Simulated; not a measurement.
Computed results, one entry a study.

```xyz
1
Lattice="7.500 0.000 0.000 0.000 7.500 0.000 0.000 0.000 2.307" Properties=species:S:1:pos:R:3 subject="Stretching the linear W chain" method="DFT RPBE, plane waves, PAW; relaxation of a chain's period (and 1 further level or step)" program="unnamed code" settings_of_one_run="cutoff 420 eV, 1×1×27 k-mesh, Fermi-Dirac occupations, smearing width 0.05 eV, collinear spin, starting moments 2 μB" cost="11 runs, 3.5 min in all on 4 threads of Intel Xeon Platinum 8488C (Sapphire Rapids), shared host (the runs of this entry)" notes="Values taken over the cell’s volume include its vacuum. The program’s warnings: seeded moment not kept. Spin-orbit coupling is left out. Spin-orbit coupling is left out, which matters for the bands of heavy atoms. No search over magnetic orders was made; another may lie lower. For the perfect chain only parallel moments were started; its antiparallel and spiral orders were not tested. The lead’s cell of one atom keeps the chain straight and evenly spaced; a zigzag or dimerised form may lie lower." relaxed_cell_length="2.307 Å" conductance_at_period_x_0p88="6.00 G₀" conductance_at_period_x_1p0="6.00 G₀" conductance_at_period_x_1p13="5.00 G₀" conductance_at_period_x_1p3="2.01 G₀" absolute_moment_at_period_x_0p88="0 μB" absolute_moment_at_period_x_1p0="0 μB" absolute_moment_at_period_x_1p3="4.71 μB"
W     3.750    3.750    0.000
```

[Logs are printed without paths, hosts, clocks, repeated set-up lines and the standing remarks that a program may print on its own settings, such as how far it seeks lower states.]

[Hosts, paths, dates, database ids (printed as entryN), source tags and the programs' standing remarks are cut or masked in the printed files.]
